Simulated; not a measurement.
# Se on Na(100): change of the work function

Wanted: Δφ(θ) for Se/Na(100), starting from the top site.

Program: an electronic-structure code. Level of theory: plane-wave DFT, PBEsol, built-in PAW, in the first sound run; inputs show where later runs differ. Results are calculated unless marked as measured.

## Step 1: Starting point

The cell holds 5 atoms: 5 Na. Its edges and angles: a = 4.230 Å, b = 4.230 Å, c = 26.460 Å, α = 90.0°, β = 90.0°, γ = 90.0°. Vacuum lies along c.

## Step 2: The clean slab

The bare slab comes first, as the zero from which every change is counted. The two lowest layers are held at bulk places and the upper ones relax. The dipole correction removes the false field that a one-sided slab makes across the periodic vacuum, so each face gets a flat vacuum level of its own.

Input file input.yaml:

```yaml
crystal:
  lattice:
    - [4.23, 0.0, 0.0]
    - [0.0, 4.23, 0.0]
    - [0.0, 0.0, 26.46]
  atoms:
    - { symbol: Na, position: [0.0, 0.0, 0.3401360544] }
    - { symbol: Na, position: [0.5, 0.5, 0.4200680272] }
    - { symbol: Na, position: [0.0, 0.0, 0.5] }
    - { symbol: Na, position: [0.5, 0.5, 0.5799319728] }
    - { symbol: Na, position: [0.0, 0.0, 0.6598639456] }
kpoints:
  mp_grid: { grid: [7, 7, 1] }
hamiltonian:
  xc: pbesol
scf:
  occupations: { method: fermi_dirac, width: 0.1 }
  convergence: { dr2_threshold: 1.0e-08 }
efield:
  axis: 3
  dipole_correction: true
  ramp_position: 0.97
  ramp_width: 0.06
relax:
  f_tol: 0.02
  max_steps: 60
  constraints: [{ sites: [0, 1] }]
output:
  write_potential: true
  write_density: true
  volumetric_format: npy
```

The run is started by

```
$ dft run input.yaml --threads 4 --pin off --max-ram 12288MiB --backend cpu --events-out ev --progress --plain --runs-dir out
```

Numbers of over 12 decimals in the logs are rounded to 6 here.

The log of the run:

```text
Engine: dft, aarch64-unknown-linux-gnu
Pseudopotentials: kind: paw
Pseudopotential: Na, paw, valence charge 9, recommended cutoff 420 eV (normal), Na.paw
Functional definition: PBEsol
  exchange = pbesol_x
  correlation = pbesol_c
Crystal: 5 atoms, lattice volume = 473.446 Å³
Basis set: ecut = 420 eV, 9109 PW (Γ), exchange–correlation on 60×60×360 points (8 copies of the dense FFT grid, shifted against one another)
Bands: 28, of which v1, the nominal top of the filled ones, is band 23 counted from 1 (22 counted from 0)
Symmetry: 8 space group operations
k-points: 10 of 49
Non-local potential: Na, projectors of the file, l = 0: 3, l = 1: 2, l = 2: 1
PAW form: soft (Blöchl's): semilocal exchange-correlation on the pseudo side does not see the compensation charge
PAW frozen core: Na, regenerated for the run's functional, and the local potential with it (the file was generated under x = pbe(κ = 0.804, μ = 0.219515), c = pbe(β = 0.066725))
PAW one-centre angular grid: Na, 110 points (default); XC on 64 Gauss nodes
Initial density: superposition of atomic densities (neutral atoms: chi_scale 0, normalization atom), corrected by the library's trained network
Initial wavefunctions: pseudopotential atomic-orbital guess
Functional: x = pbesol(κ = 0.804, μ = 0.123457), c = pbesol(β = 0.046)
SCF iter   1: F=—  HF=-7378.849451 eV  |F-HF|=—  |Δ(HF+E_count)|=         —  Δρ=1.47e-3  dr2=1.14e-1  ethr=1.77e-3  p=0.000 e·Å  D=5.70e-14 V/Å  ΔV_dip=-0.00 eV  dr2_dipole=6.38e-9  V_vac-E_F(+/−)=2.67/2.67 eV  ⟨swp⟩=8.3  Hψ=1469  notcnv=0
efield: sawtooth ramp at fractional position 0.9700 (set: `efield.ramp_position`, or a place that a band, a saddle search or an elastic batch's reference lends), width 0.0600; the density the first Hamiltonian is built on has a dipole p = 0.000 e·Å; the dipole correction subtracts the counter field D = 5.70e-14 V/Å, which shifts the + side's vacuum level by -0.00 eV against the − side's; the planar-averaged density in the ramp window peaks in size at 9.1e-6 e/Å³
preconditioner: auto → LDOS  [metal: Δε(μ)=0.034 eV  Ē_g=2.834 eV  σ=0.100 eV  W_gap=0.08  n_scr=50 (ndim 8)  ℏωp=3.8 eV  f_vac=0.536  D(μ)=2.72/eV (n_scr^D=8)  β→1.0]
SCF iter   2: F=—  HF=-7378.838340 eV  |F-HF|=—  |Δ(HF+E_count)|=   1.11e-2  Δρ=9.36e-4  dr2=2.27e-3  ethr=2.54e-4  p=-0.000 e·Å  D=-1.34e-5 V/Å  ΔV_dip=0.00 eV  dr2_dipole=5.21e-8  V_vac-E_F(+/−)=2.60/2.60 eV  ⟨swp⟩=2.1  Hψ=404  notcnv=0
SCF iter   3: F=—  HF=-7378.837557 eV  |F-HF|=—  |Δ(HF+E_count)|=   7.82e-4  Δρ=4.34e-4  dr2=5.64e-4  ethr=5.05e-6  p=-0.000 e·Å  D=-2.06e-6 V/Å  ΔV_dip=0.00 eV  dr2_dipole=6.37e-10  V_vac-E_F(+/−)=2.61/2.61 eV  ⟨swp⟩=2.0  Hψ=520  notcnv=0
SCF iter   4: F=—  HF=-7378.837255 eV  |F-HF|=—  |Δ(HF+E_count)|=   3.03e-4  Δρ=8.08e-5  dr2=7.28e-5  ethr=1.25e-6  p=-0.000 e·Å  D=-7.52e-7 V/Å  ΔV_dip=0.00 eV  dr2_dipole=3.27e-10  V_vac-E_F(+/−)=2.61/2.61 eV  ⟨swp⟩=2.0  Hψ=451  notcnv=0
SCF iter   5: F=—  HF=-7378.837128 eV  |F-HF|=—  |Δ(HF+E_count)|=   1.26e-4  Δρ=1.61e-5  dr2=2.06e-6  ethr=1.62e-7  p=-0.000 e·Å  D=-4.65e-7 V/Å  ΔV_dip=0.00 eV  dr2_dipole=4.88e-11  V_vac-E_F(+/−)=2.61/2.61 eV  ⟨swp⟩=2.9  Hψ=473  notcnv=0
SCF iter   6: F=—  HF=-7378.837106 eV  |F-HF|=—  |Δ(HF+E_count)|=   2.27e-5  Δρ=2.37e-6  dr2=6.27e-8  ethr=4.57e-9  p=-0.000 e·Å  D=-1.03e-8 V/Å  ΔV_dip=0.00 eV  dr2_dipole=9.30e-13  V_vac-E_F(+/−)=2.61/2.61 eV  ⟨swp⟩=2.4  Hψ=446  notcnv=0
SCF iter   7: F=-7378.837106 eV  HF=-7378.837106 eV  |F-HF|=3.93e-9  |Δ(HF+E_count)|=   1.38e-9  Δρ=1.03e-6  dr2=5.57e-9  ethr=2.22e-11  p=-0.000 e·Å  D=-1.02e-8 V/Å  ΔV_dip=0.00 eV  dr2_dipole=6.12e-14  V_vac-E_F(+/−)=2.61/2.61 eV  ⟨swp⟩=7.9  Hψ=1633  notcnv=0
SCF 1 converged in 7 iterations: F = -7378.837106 eV  dr2 = 5.57e-9
  greatest PAW one-centre occupation: 0.999 electrons in one spin orbital (limit 2), on the Na atom at site 4 (counted from 0), in its partial waves of l = 0
relax step   1: F+E_penalty+E_count = -7378.83710574 eV  Δ(F+E_penalty+E_count) = +0.000e0 eV  max|allowed force component| = 3.963e-2 eV/Å  Δτ_max = 0.0000 Å  (7 SCF iters, accepted)
Initial density: handed on by an earlier stage of this run
Initial wavefunctions: those handed on with the density
iter 1 solved again at ethr=1.02e-5 eV; its pass at ethr=3.10e-3 eV (dr2=4.61e-3 eV) is discarded
SCF iter   1: F=—  HF=-7378.839990 eV  |F-HF|=—  |Δ(HF+E_count)|=         —  Δρ=1.84e-4  dr2=2.90e-3  ethr=1.02e-5  p=0.000 e·Å  D=1.74e-7 V/Å  ΔV_dip=-0.00 eV  dr2_dipole=6.26e-4  V_vac-E_F(+/−)=2.61/2.61 eV  ⟨swp⟩=2.0  Hψ=924  notcnv=0
efield: sawtooth ramp at fractional position 0.9700 (set: `efield.ramp_position`, or a place that a band, a saddle search or an elastic batch's reference lends), width 0.0600; the density the first Hamiltonian is built on has a dipole p = 0.000 e·Å; the dipole correction subtracts the counter field D = 1.74e-7 V/Å, which shifts the + side's vacuum level by -0.00 eV against the − side's; the planar-averaged density in the ramp window peaks in size at 1.2e-5 e/Å³
preconditioner: auto → LDOS  [metal: Δε(μ)=0.085 eV  Ē_g=2.805 eV  σ=0.100 eV  W_gap=0.21  n_scr=50 (ndim 8)  ℏωp=3.8 eV  f_vac=0.540  D(μ)=2.79/eV (n_scr^D=8)  β→1.0]
SCF iter   2: F=—  HF=-7378.839788 eV  |F-HF|=—  |Δ(HF+E_count)|=   2.03e-4  Δρ=3.69e-5  dr2=2.03e-5  ethr=6.45e-6  p=0.001 e·Å  D=4.09e-4 V/Å  ΔV_dip=-0.01 eV  dr2_dipole=7.17e-6  V_vac-E_F(+/−)=2.59/2.60 eV  ⟨swp⟩=1.0  Hψ=280  notcnv=0
SCF iter   3: F=—  HF=-7378.839681 eV  |F-HF|=—  |Δ(HF+E_count)|=   1.07e-4  Δρ=1.43e-5  dr2=2.40e-6  ethr=4.52e-8  p=0.000 e·Å  D=1.62e-4 V/Å  ΔV_dip=-0.00 eV  dr2_dipole=2.91e-9  V_vac-E_F(+/−)=2.60/2.60 eV  ⟨swp⟩=2.0  Hψ=454  notcnv=0
SCF iter   4: F=—  HF=-7378.839656 eV  |F-HF|=—  |Δ(HF+E_count)|=   2.49e-5  Δρ=1.11e-5  dr2=5.24e-7  ethr=5.34e-9  p=0.000 e·Å  D=5.00e-5 V/Å  ΔV_dip=-0.00 eV  dr2_dipole=1.34e-7  V_vac-E_F(+/−)=2.60/2.60 eV  ⟨swp⟩=2.0  Hψ=505  notcnv=0
SCF iter   5: F=—  HF=-7378.839656 eV  |F-HF|=—  |Δ(HF+E_count)|=   1.77e-7  Δρ=1.91e-6  dr2=6.33e-8  ethr=1.16e-9  p=0.000 e·Å  D=1.80e-5 V/Å  ΔV_dip=-0.00 eV  dr2_dipole=8.91e-9  V_vac-E_F(+/−)=2.60/2.60 eV  ⟨swp⟩=2.0  Hψ=486  notcnv=0
SCF iter   6: F=-7378.839656 eV  HF=-7378.839656 eV  |F-HF|=1.52e-9  |Δ(HF+E_count)|=  4.19e-10  Δρ=3.77e-7  dr2=3.26e-9  ethr=2.22e-11  p=-0.000 e·Å  D=-9.18e-6 V/Å  ΔV_dip=0.00 eV  dr2_dipole=2.12e-10  V_vac-E_F(+/−)=2.60/2.60 eV  ⟨swp⟩=8.0  Hψ=1630  notcnv=0
SCF 2 converged in 6 iterations: F = -7378.839656 eV  dr2 = 3.26e-9
[...]
preconditioner: auto → LDOS  [metal: Δε(μ)=0.089 eV  Ē_g=2.849 eV  σ=0.100 eV  W_gap=0.21  n_scr=50 (ndim 8)  ℏωp=3.8 eV  f_vac=0.549  D(μ)=2.49/eV (n_scr^D=8)  β→1.0]
SCF iter   2: F=—  HF=-7378.846899 eV  |F-HF|=—  |Δ(HF+E_count)|=   2.39e-3  Δρ=1.83e-4  dr2=2.18e-3  ethr=8.82e-5  p=0.004 e·Å  D=1.70e-3 V/Å  ΔV_dip=-0.05 eV  dr2_dipole=1.00e-3  V_vac-E_F(+/−)=2.56/2.60 eV  ⟨swp⟩=1.3  Hψ=364  notcnv=0
SCF iter   3: F=—  HF=-7378.846895 eV  |F-HF|=—  |Δ(HF+E_count)|=   4.07e-6  Δρ=7.88e-5  dr2=5.91e-5  ethr=4.84e-6  p=0.001 e·Å  D=5.07e-4 V/Å  ΔV_dip=-0.01 eV  dr2_dipole=4.89e-8  V_vac-E_F(+/−)=2.59/2.60 eV  ⟨swp⟩=1.4  Hψ=287  notcnv=0
SCF iter   4: F=—  HF=-7378.846794 eV  |F-HF|=—  |Δ(HF+E_count)|=   1.01e-4  Δρ=6.15e-5  dr2=1.15e-5  ethr=1.31e-7  p=0.000 e·Å  D=1.78e-4 V/Å  ΔV_dip=-0.00 eV  dr2_dipole=2.40e-6  V_vac-E_F(+/−)=2.59/2.60 eV  ⟨swp⟩=2.0  Hψ=506  notcnv=0
SCF iter   5: F=—  HF=-7378.846789 eV  |F-HF|=—  |Δ(HF+E_count)|=   5.00e-6  Δρ=8.77e-6  dr2=1.26e-6  ethr=2.55e-8  p=0.000 e·Å  D=3.97e-5 V/Å  ΔV_dip=-0.00 eV  dr2_dipole=2.73e-8  V_vac-E_F(+/−)=2.60/2.60 eV  ⟨swp⟩=2.0  Hψ=492  notcnv=0
SCF iter   6: F=—  HF=-7378.846761 eV  |F-HF|=—  |Δ(HF+E_count)|=   2.81e-5  Δρ=1.71e-6  dr2=6.83e-8  ethr=2.80e-9  p=-0.000 e·Å  D=-7.08e-5 V/Å  ΔV_dip=0.00 eV  dr2_dipole=2.30e-9  V_vac-E_F(+/−)=2.60/2.60 eV  ⟨swp⟩=2.0  Hψ=446  notcnv=0
SCF iter   7: F=-7378.846761 eV  HF=-7378.846761 eV  |F-HF|=1.33e-9  |Δ(HF+E_count)|=   2.35e-8  Δρ=3.88e-7  dr2=3.14e-9  ethr=2.22e-11  p=-0.000 e·Å  D=-9.66e-5 V/Å  ΔV_dip=0.00 eV  dr2_dipole=1.59e-9  V_vac-E_F(+/−)=2.60/2.60 eV  ⟨swp⟩=8.7  Hψ=1582  notcnv=0
SCF 3 converged in 7 iterations: F = -7378.846761 eV  dr2 = 3.14e-9
relax step   3: F+E_penalty+E_count = -7378.84676117 eV  Δ(F+E_penalty+E_count) = -7.105e-3 eV  max|allowed force component| = 1.568e-2 eV/Å  Δτ_max = 0.1948 Å  (7 SCF iters, accepted)
[...]
relax step   4: F+E_penalty+E_count = -7378.84833517 eV  Δ(F+E_penalty+E_count) = -1.574e-3 eV  max|allowed force component| = 4.787e-3 eV/Å  Δτ_max = 0.1702 Å  (7 SCF iters, accepted)
SCF iter   1: F=—  HF=-7378.848657 eV  |F-HF|=—  |Δ(HF+E_count)|=         —  Δρ=1.32e-4  dr2=1.04e-3  ethr=2.99e-5  p=-0.001 e·Å  D=-1.93e-4 V/Å  ΔV_dip=0.01 eV  dr2_dipole=6.85e-5  V_vac-E_F(+/−)=2.60/2.60 eV  ⟨swp⟩=3.0  Hψ=578  notcnv=0
efield: sawtooth ramp at fractional position 0.9700 (set: `efield.ramp_position`, or a place that a band, a saddle search or an elastic batch's reference lends), width 0.0600; the density the first Hamiltonian is built on has a dipole p = -0.001 e·Å; the dipole correction subtracts the counter field D = -1.93e-4 V/Å, which shifts the + side's vacuum level by +0.01 eV against the − side's; the planar-averaged density in the ramp window peaks in size at 6.2e-6 e/Å³
preconditioner: auto → LDOS  [metal: Δε(μ)=0.097 eV  Ē_g=2.851 eV  σ=0.100 eV  W_gap=0.23  n_scr=50 (ndim 8)  ℏωp=3.8 eV  f_vac=0.553  D(μ)=2.45/eV (n_scr^D=8)  β→1.0]
SCF iter   2: F=—  HF=-7378.848584 eV  |F-HF|=—  |Δ(HF+E_count)|=   7.35e-5  Δρ=3.44e-5  dr2=1.16e-4  ethr=2.30e-6  p=-0.001 e·Å  D=-3.89e-4 V/Å  ΔV_dip=0.01 eV  dr2_dipole=3.74e-5  V_vac-E_F(+/−)=2.61/2.60 eV  ⟨swp⟩=1.1  Hψ=361  notcnv=0
SCF iter   3: F=—  HF=-7378.848577 eV  |F-HF|=—  |Δ(HF+E_count)|=   7.45e-6  Δρ=1.02e-5  dr2=2.46e-6  ethr=2.58e-7  p=-0.001 e·Å  D=-3.42e-4 V/Å  ΔV_dip=0.01 eV  dr2_dipole=8.96e-7  V_vac-E_F(+/−)=2.61/2.60 eV  ⟨swp⟩=1.0  Hψ=280  notcnv=0
SCF iter   4: F=—  HF=-7378.848442 eV  |F-HF|=—  |Δ(HF+E_count)|=   1.35e-4  Δρ=4.01e-6  dr2=1.72e-7  ethr=5.47e-9  p=-0.001 e·Å  D=-2.25e-4 V/Å  ΔV_dip=0.01 eV  dr2_dipole=1.00e-11  V_vac-E_F(+/−)=2.61/2.60 eV  ⟨swp⟩=2.0  Hψ=308  notcnv=0
SCF iter   5: F=—  HF=-7378.848442 eV  |F-HF|=—  |Δ(HF+E_count)|=   7.03e-8  Δρ=3.46e-6  dr2=4.73e-8  ethr=3.83e-10  p=-0.001 e·Å  D=-1.96e-4 V/Å  ΔV_dip=0.01 eV  dr2_dipole=1.46e-8  V_vac-E_F(+/−)=2.61/2.60 eV  ⟨swp⟩=2.0  Hψ=495  notcnv=0
SCF iter   6: F=-7378.848442 eV  HF=-7378.848442 eV  |F-HF|=5.51e-9  |Δ(HF+E_count)|=   1.53e-8  Δρ=3.07e-7  dr2=4.69e-9  ethr=2.22e-11  p=-0.000 e·Å  D=-1.84e-4 V/Å  ΔV_dip=0.00 eV  dr2_dipole=2.72e-9  V_vac-E_F(+/−)=2.60/2.60 eV  ⟨swp⟩=5.8  Hψ=1557  notcnv=0
SCF 5 converged in 6 iterations: F = -7378.848442 eV  dr2 = 4.69e-9
relax step   5: F+E_penalty+E_count = -7378.84844160 eV  Δ(F+E_penalty+E_count) = -1.064e-4 eV  max|allowed force component| = 7.031e-4 eV/Å  Δτ_max = 0.0358 Å  (6 SCF iters, accepted)
NSCF: frozen V_eff on 10 k-points
the band table was solved once a step of the walk had ended and its energy, with any forces and stress, was formed, with the checks that follow a solve (1478 applications of the Hamiltonian). They found nothing against the state; the energy, forces and stress were not computed again (output.eigenvalues in the input reference)
WARN: The output density's exchange-correlation potential varies sharply where the density is thin. Do not read a vacuum level from v_tot or v_xc, or from such a field of the output density. On a cell that repeats whose density bears no net charge and no dipole along the vacuum's axis use v_es (v_loc + v_h of the components); under efield.dipole_correction with no amplitude use v_es + v_field, which holds any externa [...]
SCF converged after 6 iterations
Free energy (F): -7378.848442 eV
Harris-Foulkes:  -7378.848442 eV  (|F-HF|=5.51e-9)
Internal energy: -7378.766492 eV  (E = F + TS)
E sigma→0 (E₀):  -7378.807467 eV
Entropy (-TS):   -0.081950 eV (-16.390 meV/atom)
Fermi energy:    -0.853538 eV
Dipole field:    D = -0.000139 V/Å  (p = -0.000363 e·Å, saw-weighted, corrected)
Work function:   Φ+ = 2.6044 eV   Φ− = 2.6007 eV
Levels:          The Fermi level and band energies are counted from a zero that moves with the ramp; work functions are not
--- Per-component energies (eV) ---
  E_band       = -1321.509837
  E_kinetic    = 600.261495
  E_local      = -24908.019822  (includes V_loc(G=0)·N_el)
  E_nonlocal   = 579.182334
  E_hartree    = 11422.380197
  E_xc         = -187.405075
  E_vxc        = -242.207260  (∫ρ·V_xc dr)
  E_paw        = -1267.309310  (= ΣΔE_a)
  E_vpaw       = -195.486032  (= ΣTr[D̂ρ^β])
  E_aug_tail   = -0.000129  (compensation charges beyond the density's cutoff)
  E_efield     = 0.000000  (sawtooth field / dipole correction)
  E_vefield    = -0.001013  (∫n·V_field dr)
  E_ewald      = 6381.870351
  E_core_change = 0.273469  (= ΣΔE_core)
  E_smearing   = -0.081950  (= −TS)
  E_closure    = -0.000000  (closes the sum)
  Σ components = -7378.848442   (vs F -7378.848442, Δ=0.00e0)
--- Forces (eV/Å), atoms counted from 1 ---
  atom   1  Na    -0.00000000     0.00000000     0.03535640
  atom   2  Na     0.00000000     0.00000000    -0.03485453
  atom   3  Na    -0.00000000     0.00000000     0.00027226
  atom   4  Na    -0.00000000     0.00000000    -0.00070314
  atom   5  Na     0.00000000     0.00000000    -0.00008130
  max |Σ_I F_I| component: 1.03e-5 eV/Å
--- Band table (eV; the first three rows and the last of 10) ---
  k-point 0: bands = [... 19 lower, -25.6078, -3.9227, -3.1560, -2.0430, -0.7881, 0.3737, 1.3949, 1.6724, ... 1 higher]
  k-point 1: bands = [... 19 lower, -25.6085, -3.7464, -2.9818, -1.8713, -0.6203, 0.5353, 1.5567, 1.8242, ... 1 higher]
  k-point 2: bands = [... 19 lower, -25.6096, -3.2212, -2.4624, -1.3594, -0.1237, 0.3030, 1.0455, 1.0634, ... 1 higher]
  k-point 9: bands = [... 19 lower, -25.6084, -0.8452, -0.1140, 0.0923, 0.5921, 0.8032, 0.9679, 1.3196, ... 1 higher]
--- Relaxed structure (5 steps of the walk, 5 accepted, 0 SCFs on fresh bases) ---
  F+E_penalty+E_count = -7378.84844160 eV   max|allowed force component| = 7.031e-4 eV/Å
  atoms:
    - { symbol: Na, position: [0.0, 0.0, 0.340136] }
    - { symbol: Na, position: [0.5, 0.5, 0.420068] }
    - { symbol: Na, position: [0, 0.0, 0.494421] }
    - { symbol: Na, position: [0.5, 0.5, 0.569157] }
    - { symbol: Na, position: [0, 0.0, 0.645577] }
```

It took 11 s on 4 threads of Arm Neoverse V1, shared host; peak memory 0.66 GiB.

The steps of the relaxation:

```tsv
step	energy less that of the first step (eV)	largest force component (eV/Å)
1	0.0000	0.0396
2	-0.0026	0.0361
3	-0.0097	0.0157
4	-0.0112	0.0048
5	-0.0113	0.0007
```

Forces are held to the 8 operations that the run works with; a distortion that breaks them can't arise in this run.

The atoms that moved most (Å):

```tsv
atom	dx	dy	dz	length
Na5	0.000	0.000	-0.378	0.378
Na4	0.000	0.000	-0.285	0.285
Na3	0.000	0.000	-0.148	0.148
```

Final coordinates:

```xyz
5
Lattice="4.2300 0.0000 0.0000 0.0000 4.2300 0.0000 0.0000 0.0000 26.4600" Properties=species:S:1:pos:R:3
Na    0.0000    0.0000    9.0000
Na    2.1150    2.1150   11.1150
Na    0.0000    0.0000   13.0824
Na    2.1150    2.1150   15.0599
Na    0.0000    0.0000   17.0820
```

This step gave:

| Quantity | Value |
| --- | --- |
| energy at zero smearing | -7378.8075 eV |
| work function, upper face | 2.604 eV |
| dipole along the normal | -3.63e-4 e·Å |

Running mean over 2.115 Å of the planar mean; the ramp of the sawtooth is left out. The electron's electrostatic potential energy less the Fermi level by z:

```tsv
z (Å)	electron's electrostatic potential energy less the Fermi level (eV)
3.5	2.60
4.0	2.60
4.5	2.59
5.0	2.59
5.5	2.57
6.0	2.52
6.5	2.41
7.0	2.18
7.5	1.65
8.0	0.415
8.5	-0.608
9.0	-0.900
9.5	-0.931
10.0	-0.890
10.5	-0.865
11.0	-0.891
11.5	-1.00
12.0	-1.24
12.5	-1.11
13.0	-0.964
13.5	-1.02
14.0	-1.21
14.5	-1.07
15.0	-0.943
15.5	-0.983
16.0	-1.15
16.5	-1.09
17.0	-0.964
17.5	-0.703
18.0	0.200
18.5	1.50
19.0	2.13
19.5	2.40
20.0	2.52
20.5	2.57
21.0	2.59
21.5	2.60
22.0	2.60
22.5	2.60
23.0	2.60
```

The relaxation took 5 steps and lowered the energy by 0.011 eV; the largest force on the free atoms ends at 7.0e-4 eV/Å.

The work function of the upper face is 2.60 eV.

(Part 1 of 5 ends here.)

[Logs are printed without paths, hosts, clocks, repeated set-up lines and the standing remarks that a program may print on its own settings, such as how far it seeks lower states.]

[Hosts, paths, dates, database ids (printed as entryN), source tags and the programs' standing remarks are cut or masked in the printed files.]

[Maps of the electrostatic potential energy from the program leave out the sawtooth potential of an applied field or a dipole correction, so their vacuum need not be flat; planar profiles and work functions include it.]
